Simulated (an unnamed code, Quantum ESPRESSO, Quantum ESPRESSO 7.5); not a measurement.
# The work function of Ti(0001), 4 layers, one monolayer of C on hcp sites, level by level

Aim: the work function of each face of Ti(0001), 4 layers, one monolayer of C on hcp sites, and how it moves with functional, pseudopotentials and boundary condition.

Program: Quantum ESPRESSO 7.5. Level of theory: plane-wave DFT, PBE, GBRV ultrasoft pseudopotentials (geometry and cross-check by the unnamed code with PAW datasets; geometry under PBE). Results are calculated unless marked as measured.

## (1) The structure

The cell holds 5 atoms: 4 Ti and 1 C. Cell: a = 2.950 Å, b = 2.950 Å, c = 26.027 Å, α = 90.0°, β = 90.0°, γ = 60.0°. It derives from Ti. Vacuum lies along c.

## (2) Relaxation with the unnamed code

The geometry comes first, from a plane-wave PAW code, so that the later runs on this slab share one structure.

File input.yaml:

```yaml
crystal:
  lattice:
    - [2.95, 0.0, 0.0]
    - [1.475, 2.5547749412, 0.0]
    - [0.0, 0.0, 26.0269]
  atoms:
    - { symbol: Ti, position: [0.6666666667, 0.6666666667, 0.3189008295] }
    - { symbol: Ti, position: [0.0, 0.0, 0.4088961805] }
    - { symbol: Ti, position: [0.6666666667, 0.6666666667, 0.4988915315] }
    - { symbol: Ti, position: [0.0, 0.0, 0.5888868824] }
    - { symbol: C, position: [0.6666666667, 0.6666666667, 0.6516540974] }
kpoints:
  mp_grid: { grid: [12, 12, 1] }
hamiltonian:
  xc: pbe
scf:
  occupations: { method: fermi_dirac, width: 0.1 }
  convergence: { dr2_threshold: 1.0e-08 }
efield:
  axis: 3
  dipole_correction: true
  ramp_position: 0.97
  ramp_width: 0.04
relax:
  f_tol: 0.01
  constraints: [{ sites: [0, 1] }]
output:
  write_potential: true
  write_density: true
  volumetric_format: npy
```

Launch:

```sh
$ dft run input.yaml --threads 4 --pin off --max-ram 8192MiB --backend cpu --events-out ev --progress --plain --runs-dir out
```

Numbers of over 12 decimals in the logs are rounded to 6 here.

The program printed:

```text
Engine: dft, aarch64-unknown-linux-gnu
Pseudopotentials: kind: paw
Pseudopotential: Ti, paw, valence charge 12, recommended cutoff 420 eV (normal), Ti.paw
Pseudopotential: C, paw, valence charge 4, recommended cutoff 420 eV (normal), C.paw
Functional definition: PBE
  parameter kappa = 0.804
  parameter beta = 0.066725
  exchange = pbe_x(kappa = kappa, mu = beta*pi^2/3)
  correlation = pbe_c(beta = beta)
Crystal: 5 atoms, lattice volume = 196.154 Å³
Basis set: ecut = 420 eV, 3783 PW (Γ), exchange–correlation on 40×40×360 points (8 copies of the dense FFT grid, shifted against one another)
Bands: 32, of which v1, the nominal top of the filled ones, is band 26 counted from 1 (25 counted from 0)
Symmetry: 6 space group operations
Space group: P3m1 (ITA 156), of the structure as read, at distance tolerance 5.8e-5 Å
k-points: 19 of 144 (time reversal used)
Non-local potential: Ti, projectors of the file, l = 0: 3, l = 1: 2, l = 2: 3, l = 3: 1
Non-local potential: C, projectors of the file, l = 0: 2, l = 1: 2, l = 2: 1
PAW form: soft (Blöchl's): semilocal exchange-correlation on the pseudo side does not see the compensation charge
PAW one-centre angular grid: Ti, 590 points (default); XC on 64 Gauss nodes
PAW one-centre angular grid: C, 110 points (default); XC on 64 Gauss nodes
Initial density: superposition of atomic densities (neutral atoms: chi_scale 0, normalization atom), corrected by the library's trained network
Initial wavefunctions: pseudopotential atomic-orbital guess
Functional: x = pbe(κ = 0.804, μ = 0.219515), c = pbe(β = 0.066725)
SCF iter   1: F=—  HF=-10244.733577 eV  |F-HF|=—  |Δ(HF+E_count)|=         —  Δρ=1.11e-2  dr2=3.83e0  ethr=1.77e-3  p=-0.130 e·Å  D=-1.20e-1 V/Å  ΔV_dip=3.11 eV  dr2_dipole=1.60e0  V_vac-E_F(+/−)=7.16/4.05 eV  ⟨swp⟩=8.1  Hψ=2855  notcnv=0
efield: sawtooth ramp at fractional position 0.9700 (set: `efield.ramp_position`, or a place that a band, a saddle search or an elastic batch's reference lends), width 0.0400; the density the first Hamiltonian is built on has a dipole p = -0.130 e·Å; the dipole correction subtracts the counter field D = -1.20e-1 V/Å, which shifts the + side's vacuum level by +3.11 eV against the − side's; the planar-averaged density in the ramp window peaks in size at 4.4e-5 e/Å³
preconditioner: auto → LDOS  [metal: Δε(μ)=0.063 eV  Ē_g=2.900 eV  σ=0.100 eV  W_gap=0.15  n_scr=18 (ndim 8)  ℏωp=11.9 eV  f_vac=0.531  D(μ)=8.14/eV (n_scr^D=88)  β→1.0]
SCF iter   2: F=—  HF=-10244.681067 eV  |F-HF|=—  |Δ(HF+E_count)|=   5.25e-2  Δρ=3.96e-3  dr2=7.41e-2  ethr=1.77e-3  p=-0.090 e·Å  D=-8.33e-2 V/Å  ΔV_dip=2.17 eV  dr2_dipole=2.11e-2  V_vac-E_F(+/−)=6.53/4.36 eV  ⟨swp⟩=1.3  Hψ=775  notcnv=0
SCF iter   3: F=—  HF=-10244.678040 eV  |F-HF|=—  |Δ(HF+E_count)|=   3.03e-3  Δρ=1.13e-3  dr2=7.89e-3  ethr=1.42e-4  p=-0.096 e·Å  D=-8.86e-2 V/Å  ΔV_dip=2.30 eV  dr2_dipole=8.46e-4  V_vac-E_F(+/−)=6.68/4.38 eV  ⟨swp⟩=2.3  Hψ=876  notcnv=0
SCF iter   4: F=—  HF=-10244.677704 eV  |F-HF|=—  |Δ(HF+E_count)|=   3.36e-4  Δρ=2.34e-4  dr2=2.55e-4  ethr=1.52e-5  p=-0.094 e·Å  D=-8.64e-2 V/Å  ΔV_dip=2.25 eV  dr2_dipole=1.52e-5  V_vac-E_F(+/−)=6.64/4.40 eV  ⟨swp⟩=2.0  Hψ=830  notcnv=0
SCF iter   5: F=—  HF=-10244.677740 eV  |F-HF|=—  |Δ(HF+E_count)|=   3.57e-5  Δρ=1.09e-4  dr2=3.67e-5  ethr=4.91e-7  p=-0.093 e·Å  D=-8.61e-2 V/Å  ΔV_dip=2.24 eV  dr2_dipole=3.23e-8  V_vac-E_F(+/−)=6.65/4.41 eV  ⟨swp⟩=2.5  Hψ=973  notcnv=0
SCF iter   6: F=—  HF=-10244.677754 eV  |F-HF|=—  |Δ(HF+E_count)|=   1.43e-5  Δρ=3.90e-5  dr2=4.35e-6  ethr=7.05e-8  p=-0.093 e·Å  D=-8.59e-2 V/Å  ΔV_dip=2.23 eV  dr2_dipole=1.07e-7  V_vac-E_F(+/−)=6.65/4.41 eV  ⟨swp⟩=2.2  Hψ=949  notcnv=0
SCF iter   7: F=—  HF=-10244.677785 eV  |F-HF|=—  |Δ(HF+E_count)|=   3.12e-5  Δρ=1.68e-5  dr2=9.64e-7  ethr=8.37e-9  p=-0.093 e·Å  D=-8.57e-2 V/Å  ΔV_dip=2.23 eV  dr2_dipole=4.72e-8  V_vac-E_F(+/−)=6.65/4.42 eV  ⟨swp⟩=2.8  Hψ=986  notcnv=0
SCF iter   8: F=—  HF=-10244.677785 eV  |F-HF|=—  |Δ(HF+E_count)|=   2.03e-7  Δρ=5.73e-6  dr2=1.49e-7  ethr=1.85e-9  p=-0.093 e·Å  D=-8.57e-2 V/Å  ΔV_dip=2.23 eV  dr2_dipole=8.11e-9  V_vac-E_F(+/−)=6.65/4.42 eV  ⟨swp⟩=2.6  Hψ=1080  notcnv=0
SCF iter   9: F=-10244.677786 eV  HF=-10244.677786 eV  |F-HF|=1.39e-8  |Δ(HF+E_count)|=   1.03e-7  Δρ=1.43e-6  dr2=6.03e-9  ethr=1.92e-11  p=-0.093 e·Å  D=-8.56e-2 V/Å  ΔV_dip=2.23 eV  dr2_dipole=2.46e-10  V_vac-E_F(+/−)=6.65/4.42 eV  ⟨swp⟩=8.6  Hψ=4843  notcnv=0
SCF 1 converged in 9 iterations: F = -10244.677786 eV  dr2 = 6.03e-9
  greatest PAW one-centre occupation: 0.999 electrons in one spin orbital (limit 2), on the Ti atom at site 1 (counted from 0), in its partial waves of l = 0
relax step   1: F+E_penalty+E_count = -10244.67778559 eV  Δ(F+E_penalty+E_count) = +0.000e0 eV  max|allowed force component| = 2.876e0 eV/Å  Δτ_max = 0.0000 Å  (9 SCF iters, accepted)
Initial density: handed on by an earlier stage of this run
Initial wavefunctions: those handed on with the density
SCF iter   1: F=—  HF=-10246.745941 eV  |F-HF|=—  |Δ(HF+E_count)|=         —  Δρ=3.97e-2  dr2=4.18e1  ethr=3.10e-3  p=-0.093 e·Å  D=-8.56e-2 V/Å  ΔV_dip=2.23 eV  dr2_dipole=1.78e1  V_vac-E_F(+/−)=6.80/4.57 eV  ⟨swp⟩=5.2  Hψ=1723  notcnv=0
efield: sawtooth ramp at fractional position 0.9700 (set: `efield.ramp_position`, or a place that a band, a saddle search or an elastic batch's reference lends), width 0.0400; the density the first Hamiltonian is built on has a dipole p = -0.093 e·Å; the dipole correction subtracts the counter field D = -8.56e-2 V/Å, which shifts the + side's vacuum level by +2.23 eV against the − side's; the planar-averaged density in the ramp window peaks in size at 7.1e-6 e/Å³
preconditioner: auto → LDOS  [metal: Δε(μ)=0.067 eV  Ē_g=3.287 eV  σ=0.100 eV  W_gap=0.16  n_scr=18 (ndim 8)  ℏωp=11.9 eV  f_vac=0.536  D(μ)=5.80/eV (n_scr^D=18)  β→1.0]
SCF iter   2: F=—  HF=-10247.997485 eV  |F-HF|=—  |Δ(HF+E_count)|=    1.25e0  Δρ=6.30e-2  dr2=1.69e2  ethr=3.10e-3  p=-0.152 e·Å  D=-1.40e-1 V/Å  ΔV_dip=3.64 eV  dr2_dipole=8.28e1  V_vac-E_F(+/−)=7.68/4.05 eV  ⟨swp⟩=3.9  Hψ=1409  notcnv=0  recentre
SCF iter   3: F=—  HF=-10245.842713 eV  |F-HF|=—  |Δ(HF+E_count)|=    2.15e0  Δρ=1.93e-2  dr2=1.30e1  ethr=3.10e-3  p=-0.098 e·Å  D=-9.05e-2 V/Å  ΔV_dip=2.36 eV  dr2_dipole=5.60e0  V_vac-E_F(+/−)=6.83/4.48 eV  ⟨swp⟩=2.7  Hψ=1115  notcnv=0
SCF iter   4: F=—  HF=-10245.675222 eV  |F-HF|=—  |Δ(HF+E_count)|=   1.67e-1  Δρ=4.68e-3  dr2=2.11e-1  ethr=3.10e-3  p=-0.097 e·Å  D=-8.93e-2 V/Å  ΔV_dip=2.32 eV  dr2_dipole=8.14e-2  V_vac-E_F(+/−)=6.68/4.35 eV  ⟨swp⟩=1.8  Hψ=759  notcnv=0
[...]
SCF iter   9: F=—  HF=-10246.402917 eV  |F-HF|=—  |Δ(HF+E_count)|=   2.22e-6  Δρ=1.70e-5  dr2=1.26e-6  ethr=3.35e-7  p=-0.097 e·Å  D=-8.95e-2 V/Å  ΔV_dip=2.33 eV  dr2_dipole=2.84e-7  V_vac-E_F(+/−)=6.73/4.40 eV  ⟨swp⟩=1.6  Hψ=683  notcnv=0
SCF iter  10: F=—  HF=-10246.402953 eV  |F-HF|=—  |Δ(HF+E_count)|=   3.59e-5  Δρ=4.55e-6  dr2=2.84e-7  ethr=2.42e-9  p=-0.097 e·Å  D=-8.94e-2 V/Å  ΔV_dip=2.33 eV  dr2_dipole=9.11e-8  V_vac-E_F(+/−)=6.73/4.40 eV  ⟨swp⟩=3.1  Hψ=1026  notcnv=0
SCF iter  11: F=—  HF=-10246.402953 eV  |F-HF|=—  |Δ(HF+E_count)|=   4.97e-8  Δρ=1.27e-6  dr2=1.05e-8  ethr=5.45e-10  p=-0.097 e·Å  D=-8.94e-2 V/Å  ΔV_dip=2.33 eV  dr2_dipole=2.93e-10  V_vac-E_F(+/−)=6.73/4.40 eV  ⟨swp⟩=1.8  Hψ=696  notcnv=0
SCF iter  12: F=-10246.402953 eV  HF=-10246.402953 eV  |F-HF|=6.04e-9  |Δ(HF+E_count)|=   5.00e-9  Δρ=5.02e-7  dr2=1.36e-9  ethr=1.92e-11  p=-0.097 e·Å  D=-8.94e-2 V/Å  ΔV_dip=2.33 eV  dr2_dipole=2.24e-12  V_vac-E_F(+/−)=6.73/4.40 eV  ⟨swp⟩=9.6  Hψ=4063  notcnv=0
SCF 3 converged in 12 iterations: F = -10246.402953 eV  dr2 = 1.36e-9
relax step   3: F+E_penalty+E_count = -10246.40295270 eV  Δ(F+E_penalty+E_count) = -7.348e-1 eV  max|allowed force component| = 9.017e-1 eV/Å  Δτ_max = 0.1950 Å  (12 SCF iters, accepted)
[...]
relax step   4: F+E_penalty+E_count = -10246.44651323 eV  Δ(F+E_penalty+E_count) = -4.356e-2 eV  max|allowed force component| = 4.854e-1 eV/Å  Δτ_max = 0.1944 Å  (9 SCF iters, accepted)
[...]
relax step   5: F+E_penalty+E_count = -10246.44635938 eV  Δ(F+E_penalty+E_count) = +1.538e-4 eV  max|allowed force component| = 2.635e-1 eV/Å  Δτ_max = 0.1826 Å  (10 SCF iters, rejected (line search))
[...]
relax step   6: F+E_penalty+E_count = -10246.45736151 eV  Δ(F+E_penalty+E_count) = -1.085e-2 eV  max|allowed force component| = 2.642e-2 eV/Å  Δτ_max = 0.0689 Å  (10 SCF iters, accepted)
SCF iter   1: F=—  HF=-10246.457512 eV  |F-HF|=—  |Δ(HF+E_count)|=         —  Δρ=4.68e-4  dr2=2.05e-3  ethr=4.65e-5  p=-0.089 e·Å  D=-8.21e-2 V/Å  ΔV_dip=2.14 eV  dr2_dipole=1.38e-6  V_vac-E_F(+/−)=6.53/4.39 eV  ⟨swp⟩=1.3  Hψ=920  notcnv=0
efield: sawtooth ramp at fractional position 0.9700 (set: `efield.ramp_position`, or a place that a band, a saddle search or an elastic batch's reference lends), width 0.0400; the density the first Hamiltonian is built on has a dipole p = -0.089 e·Å; the dipole correction subtracts the counter field D = -8.21e-2 V/Å, which shifts the + side's vacuum level by +2.14 eV against the − side's; the planar-averaged density in the ramp window peaks in size at 4.6e-6 e/Å³
preconditioner: auto → LDOS  [metal: Δε(μ)=0.016 eV  Ē_g=3.100 eV  σ=0.100 eV  W_gap=0.04  n_scr=18 (ndim 8)  ℏωp=11.9 eV  f_vac=0.551  D(μ)=7.31/eV (n_scr^D=62)  β→1.0]
SCF iter   2: F=—  HF=-10246.457406 eV  |F-HF|=—  |Δ(HF+E_count)|=   1.07e-4  Δρ=2.76e-4  dr2=6.20e-4  ethr=3.95e-6  p=-0.089 e·Å  D=-8.25e-2 V/Å  ΔV_dip=2.15 eV  dr2_dipole=3.95e-6  V_vac-E_F(+/−)=6.54/4.39 eV  ⟨swp⟩=2.0  Hψ=910  notcnv=0
SCF iter   3: F=—  HF=-10246.457388 eV  |F-HF|=—  |Δ(HF+E_count)|=   1.81e-5  Δρ=6.96e-5  dr2=2.87e-5  ethr=1.19e-6  p=-0.089 e·Å  D=-8.22e-2 V/Å  ΔV_dip=2.14 eV  dr2_dipole=7.57e-10  V_vac-E_F(+/−)=6.53/4.39 eV  ⟨swp⟩=2.0  Hψ=831  notcnv=0
SCF iter   4: F=—  HF=-10246.457408 eV  |F-HF|=—  |Δ(HF+E_count)|=   2.06e-5  Δρ=1.59e-5  dr2=1.39e-6  ethr=5.52e-8  p=-0.089 e·Å  D=-8.22e-2 V/Å  ΔV_dip=2.14 eV  dr2_dipole=2.01e-7  V_vac-E_F(+/−)=6.53/4.39 eV  ⟨swp⟩=2.4  Hψ=944  notcnv=0
SCF iter   5: F=—  HF=-10246.457430 eV  |F-HF|=—  |Δ(HF+E_count)|=   2.21e-5  Δρ=4.75e-6  dr2=7.22e-8  ethr=2.68e-9  p=-0.089 e·Å  D=-8.22e-2 V/Å  ΔV_dip=2.14 eV  dr2_dipole=1.65e-8  V_vac-E_F(+/−)=6.53/4.39 eV  ⟨swp⟩=2.2  Hψ=863  notcnv=0
SCF iter   6: F=-10246.457430 eV  HF=-10246.457430 eV  |F-HF|=1.42e-8  |Δ(HF+E_count)|=   2.19e-8  Δρ=1.43e-6  dr2=6.30e-9  ethr=1.92e-11  p=-0.089 e·Å  D=-8.22e-2 V/Å  ΔV_dip=2.14 eV  dr2_dipole=2.69e-9  V_vac-E_F(+/−)=6.53/4.39 eV  ⟨swp⟩=10.1  Hψ=4302  notcnv=0
SCF 7 converged in 6 iterations: F = -10246.457430 eV  dr2 = 6.30e-9
relax step   7: F+E_penalty+E_count = -10246.45743030 eV  Δ(F+E_penalty+E_count) = -6.878e-5 eV  max|allowed force component| = 3.559e-3 eV/Å  Δτ_max = 0.0041 Å  (6 SCF iters, accepted)
NSCF: frozen V_eff on 19 k-points
the band table was solved once a step of the walk had ended and its energy, with any forces and stress, was formed, with the checks that follow a solve (2893 applications of the Hamiltonian). They found nothing against the state; the energy, forces and stress were not computed again (output.eigenvalues in the input reference)
WARN: The input density's exchange-correlation potential varies sharply where the density is thin. Do not read a vacuum level from v_tot or v_xc, or from such a field of the output density. On a cell that repeats whose density bears no net charge and no dipole along the vacuum's axis use v_es (v_loc + v_h of the components); under efield.dipole_correction with no amplitude use v_es + v_field, which holds any external [...]
SCF converged after 6 iterations
Free energy (F): -10246.457430 eV
Harris-Foulkes:  -10246.457430 eV  (|F-HF|=1.42e-8)
Internal energy: -10246.223754 eV  (E = F + TS)
E sigma→0 (E₀):  -10246.340592 eV
Entropy (-TS):   -0.233677 eV (-46.735 meV/atom)
Fermi energy:    1.619498 eV
Dipole field:    D = -0.082158 V/Å  (p = -0.089061 e·Å, saw-weighted, corrected)
Work function:   Φ+ = 6.5284 eV   Φ− = 4.3901 eV
Levels:          The Fermi level and band energies are counted from a zero that moves with the ramp; work functions are not
--- Per-component energies (eV) ---
  E_band       = -1195.449395
  E_kinetic    = 1180.507354
  E_local      = -57295.813773  (includes V_loc(G=0)·N_el)
  E_nonlocal   = 61.706223
  E_hartree    = 28048.871056
  E_xc         = -437.000766
  E_vxc        = -545.925535  (∫ρ·V_xc dr)
  E_paw        = -4290.118194  (= ΣΔE_a)
  E_vpaw       = -691.275973  (= ΣTr[D̂ρ^β])
  E_aug_tail   = 0.000486  (compensation charges beyond the density's cutoff)
  E_efield     = 0.003659  (sawtooth field / dipole correction)
  E_vefield    = -2.386759  (∫n·V_field dr)
  E_ewald      = 22485.620202
  E_smearing   = -0.233677  (= −TS)
  E_closure    = -0.000000  (closes the sum)
  Σ components = -10246.457430   (vs F -10246.457430, Δ=0.00e0)
--- Forces (eV/Å), atoms counted from 1 ---
  atom   1  Ti     0.00000000     0.00000000     0.40478266
  atom   2  Ti     0.00000000    -0.00000000    -0.40133073
  atom   3  Ti    -0.00000000     0.00000000    -0.00284972
  atom   4  Ti     0.00000000    -0.00000000     0.00290065
  atom   5  C      0.00000000     0.00000000    -0.00355865
  max |Σ_I F_I| component: 5.58e-5 eV/Å
--- Band table (eV; the first three rows and the last of 19) ---
  k-point 0: bands = [... 22 lower, 0.1344, 1.1697, 1.5824, 2.1309, 2.3816, 2.3816, 2.4099, 2.4099, ... 2 higher]
  k-point 1: bands = [... 22 lower, 0.2249, 1.1934, 1.6058, 1.8820, 2.1860, 2.3560, 2.4700, 2.4938, ... 2 higher]
  k-point 2: bands = [... 22 lower, 0.4640, 1.1272, 1.3996, 1.6575, 1.8190, 2.1671, 2.4607, 2.7184, ... 2 higher]
  k-point 18: bands = [... 22 lower, 0.8943, 0.9962, 1.0846, 1.2863, 1.5332, 1.7396, 1.8979, 2.0347, ... 2 higher]
--- Relaxed structure (7 steps of the walk, 6 accepted, 0 SCFs on fresh bases) ---
  F+E_penalty+E_count = -10246.45743030 eV   max|allowed force component| = 3.559e-3 eV/Å
  atoms:
    - { symbol: Ti, position: [0.666667, 0.666667, 0.3189008295] }
    - { symbol: Ti, position: [-2.22044604937956e-17, -2.2204460493795604e-17, 0.408896] }
    - { symbol: Ti, position: [0.666667, 0.666667, 0.496079] }
    - { symbol: Ti, position: [-1.3264228936276012e-17, -2.2204460493795604e-17, 0.596791] }
    - { symbol: C, position: [0.666667, 0.666667, 0.628096] }
```

The job ended after 17 s (4 threads of Arm Neoverse V2, shared host; peak memory 0.48 GiB; 65 s of CPU time).

Step by step:

| step | energy less that of the first step (eV) | largest force component (eV/Å) |
| --- | --- | --- |
| 1 | 0.0000 | 2.8764 |
| 2 | -0.9904 | 2.6248 |
| 3 | -1.7252 | 0.9017 |
| 4 | -1.7687 | 0.4854 |
| 5 | -1.7686 | 0.2635 |
| 6 | -1.7796 | 0.0264 |
| 7 | -1.7796 | 0.0036 |

Relaxation step 5 was tried and not accepted.

The atoms that moved most (Å):

| atom | dx | dy | dz | length |
| --- | --- | --- | --- | --- |
| C5 | 0.000 | 0.000 | -0.613 | 0.613 |
| Ti4 | 0.000 | 0.000 | 0.206 | 0.206 |
| Ti3 | 0.000 | 0.000 | -0.073 | 0.073 |

The relaxed structure:

```xyz
5
Lattice="2.9500 0.0000 0.0000 1.4750 2.5548 0.0000 0.0000 0.0000 26.0269" Properties=species:S:1:pos:R:3
Ti    2.9500    1.7032    8.3000
Ti    0.0000    0.0000   10.6423
Ti    2.9500    1.7032   12.9114
Ti    0.0000    0.0000   15.5326
C     2.9500    1.7032   16.3474
```

The relaxation lowers the energy by 356 meV an atom. Held were the atoms numbered 1 and 2; the forces quoted are those on the free ones.

Numbers from this step:

```
free energy                     : -10246.4574 eV
energy at zero smearing         : -10246.3406 eV
smearing term TS                : 0.2337 eV
Fermi energy                    : 1.619 eV
symmetry operations             : 6
work function of the upper face : 6.528 eV
work function of the lower face : 4.390 eV
dipole along the normal         : -0.08906 e·Å
```

(Continued in part 2 of 6.)

[Logs are printed without paths, hosts, clocks, repeated set-up lines and the standing remarks that a program may print on its own settings, such as how far it seeks lower states.]

[Hosts, paths, dates, database ids (printed as entryN), source tags and the programs' standing remarks are cut or masked in the printed files.]

[Maps of the electrostatic potential energy from the unnamed code leave out the sawtooth potential of an applied field or a dipole correction, so their vacuum need not be flat; planar profiles and work functions include it.]
